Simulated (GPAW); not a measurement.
**CdBr2 (1T monolayer): G0W0 on several meshes in GPAW**

Wanted: mesh dependence and cost of G0W0 for CdBr2 (1T monolayer).

Main program and level: GPAW 26.7.0; LDA and many-body steps on it, plane waves.

This is a report of a sequence of runs, with most program output left out.

## Step 1: Set-up

The cell holds 3 atoms: 1 Cd and 2 Br. Cell: a = 3.900 Å, b = 3.900 Å, c = 14.100 Å, α = 90.0°, β = 90.0°, γ = 120.0°. Vacuum lies along c.

Coordinates:

```xyz
3
Lattice="3.9001 0.0000 0.0000 -1.9500 3.3776 0.0000 0.0000 0.0000 14.1000" Properties=species:S:1:pos:R:3
Cd    0.0000    0.0000    7.0500
Br    0.0000    2.2517    8.6019
Br    1.9500    1.1259    5.4981
```

The structure was relaxed with LDA. The runs that relaxed it are not among those shown.

## Step 2: Empty states on the mesh, 6×6×1 mesh, 311 bands

This step: GPAW 26.7.0; DFT, LDA, plane waves, PAW.

The sums over transitions need many empty states on a uniform mesh; this step solves for them.

File run.py:

```python
import json
import numpy as np
from gpaw.mpi import world
from gpaw import GPAW

calc = GPAW('gs.gpw').fixed_density(kpts={'size': (6, 6, 1), 'gamma': True},
    parallel={'domain': 1, 'band': 1},
    txt='nscf.txt')
calc.diagonalize_full_hamiltonian(nbands=311)
calc.write('full.gpw', mode='all')
res = {}
kpts = calc.get_ibz_k_points()
res['kpts'] = kpts
res['eigenvalues'] = [calc.get_eigenvalues(kpt=k) for k in range(len(kpts))]
res['n_electrons'] = calc.get_number_of_electrons()

if world.rank == 0:
    with open('result.json', 'w') as f:
        json.dump(res, f, default=lambda x: x.tolist())
```

Started as:

```
$ mpirun -n 4 gpaw python run.py
```

It took 1.9 min on 4 MPI ranks of Arm Neoverse V1, shared host; peak memory 5.3 GiB; 7.7 min of CPU time.

Numbers from this step:

- gap: 3.257 eV
- k of the valence top: 0, 0, 0
- k of the conduction bottom: 0, 0, 0
- least direct gap: 3.257 eV
- k points computed: 7
- lowest point of the top converged band, above the valence top: 79.5085 eV

On this mesh the gap is 3.257 eV.

## Step 3: 6×6×1

Now the one-shot GW correction: screening in the RPA, then the self-energy of the levels asked for.

This step: G0W0 on LDA, plane waves, PAW.

File run.py:

```python
import json
import numpy as np
from gpaw.mpi import world
from gpaw.response.g0w0 import G0W0

gw = G0W0('full.gpw',
    filename='gw',
    kpts=[0],
    bands=(11, 15),
    ecut=24,
    nbands=49,
    truncation='2D',
    integrate_gamma='sphere',
    q0_correction=True,
    frequencies={'type': 'nonlinear', 'domega0': 0.15, 'omega2': 15.0},
    eta=0.1,
    nblocksmax=True)
gw.calculate()
res = {mode: {k: v for k, v in r.items() if k != 'sigma_eskwn'}
       for mode, r in gw.all_results.items()}

if world.rank == 0:
    with open('result.json', 'w') as f:
        json.dump(res, f, default=lambda x: x.tolist())
```

Started as:

```
$ mpirun -n 4 gpaw python run.py
```

Run time: 18 s. Hardware: 4 MPI ranks; peak memory 1.2 GiB; 71 s of CPU time.

This step gave:

- G0W0 gap on the points computed: 5.921 eV
- least direct G0W0 gap on the computed points: 5.921 eV
- Z at the valence top: 0.7974
- Z at the conduction bottom: 0.8293
- starting gap on the mesh: 3.257 eV
- k of the valence top: 0, 0, 0
- k of the conduction bottom: 0, 0, 0

The gap on the mesh goes from 3.26 eV to 5.92 eV, a correction of +2.66 eV.

## Step 4: Empty states on the mesh, 9×9×1 mesh, 59 bands

This step: DFT, LDA, plane waves, PAW.

File run.py:

```python
import json
import numpy as np
from gpaw.mpi import world
from gpaw import GPAW

calc = GPAW('gs.gpw').fixed_density(kpts={'size': (9, 9, 1), 'gamma': True},
    nbands=68,
    convergence={'bands': 59},
    txt='nscf.txt')
calc.write('full.gpw', mode='all')
res = {}
kpts = calc.get_ibz_k_points()
res['kpts'] = kpts
res['eigenvalues'] = [calc.get_eigenvalues(kpt=k) for k in range(len(kpts))]
res['n_electrons'] = calc.get_number_of_electrons()

if world.rank == 0:
    with open('result.json', 'w') as f:
        json.dump(res, f, default=lambda x: x.tolist())
```

Started as:

```
$ mpirun -n 4 gpaw python run.py
```

It took 17 s on 4 MPI ranks; peak memory 0.86 GiB.

This step gave:

```yaml
gap: 3.257 eV
k_of_the_valence_top: 0, 0, 0
k_of_the_conduction_bottom: 0, 0, 0
least_direct_gap: 3.257 eV
k_points_computed: 12
lowest_point_of_the_top_converged_band_above_the_valence_top: 24.69 eV
```

On this mesh the gap is 3.257 eV.

## Step 5: 9×9×1

This step: G0W0 on LDA, plane waves, PAW.

File run.py:

```python
import json
import numpy as np
from gpaw.mpi import world
from gpaw.response.g0w0 import G0W0

gw = G0W0('full.gpw',
    filename='gw',
    kpts=[0],
    bands=(11, 15),
    ecut=24,
    nbands=49,
    truncation='2D',
    integrate_gamma='sphere',
    q0_correction=True,
    frequencies={'type': 'nonlinear', 'domega0': 0.15, 'omega2': 15.0},
    eta=0.1,
    nblocksmax=True)
gw.calculate()
res = {mode: {k: v for k, v in r.items() if k != 'sigma_eskwn'}
       for mode, r in gw.all_results.items()}

if world.rank == 0:
    with open('result.json', 'w') as f:
        json.dump(res, f, default=lambda x: x.tolist())
```

Started as:

```
$ mpirun -n 4 gpaw python run.py
```

It took 51 s on 4 MPI ranks; peak memory 1.9 GiB; 3.4 min of CPU time.

Numbers from this step:

* G0W0 gap on the points computed: 5.928 eV
* least direct G0W0 gap on the computed points: 5.928 eV
* Z at the valence top: 0.7964
* Z at the conduction bottom: 0.8391
* starting gap on the mesh: 3.257 eV
* k of the valence top: 0, 0, 0
* k of the conduction bottom: 0, 0, 0

Against G0W0 in GPAW (6×6×1 mesh, 49 bands, screening to 24 eV, full frequency, Hilbert transform), the gap moves by +0.007 eV.

## Step 6: Side by side

Times are wall times on 4 MPI ranks of Arm Neoverse V1, shared host, good to a factor of about two.

```csv
run,mesh,bands,screening cutoff (eV),DFT gap (eV),gap on the mesh (eV),direct (eV),time
6×6×1,6×6×1,49,24,3.257,5.921,5.921,18 s
9×9×1,9×9×1,49,24,3.257,5.928,5.928,51 s
```

## Step 7: Outcome

```
6×6×1        : 5.921 eV
9×9×1        : 5.928 eV
known limits : not at the basis limit; no spin-orbit coupling
```

9×9×1: +0.007 eV against 6×6×1. Bands and cutoff are finite, so the gap is not at the basis limit. The miss can reach some tenths of an eV and take either sign; the mesh is an error of its own. These stock PAW sets were not made for GW; the filled d or f shell of Br lies in the frozen core, which bears on start and correction. In the G0W0 runs levels were corrected at 1 k point alone, so a gap called «on the mesh» is the least over those, and an edge elsewhere would be missed. Mesh or cutoff lie under what a gap needs, so these runs test behaviour and cost; their gaps are not to be quoted. The many-body steps are scalar-relativistic: spin-orbit coupling is not in them.

[Paths, hosts, dates, memory and timing lines, banners, echoed tables and standing remarks are left out of the program output.]

[Logs are printed without paths, hosts, clocks, repeated set-up lines and the standing remarks that a program may print on its own settings, such as how far it seeks lower states.]

[Runs of the session that timed out or met a known fault of the program may be left out.]

[Hosts, paths, dates, database ids (printed as entryN), source tags and the programs' standing remarks are cut or masked in the printed files.]
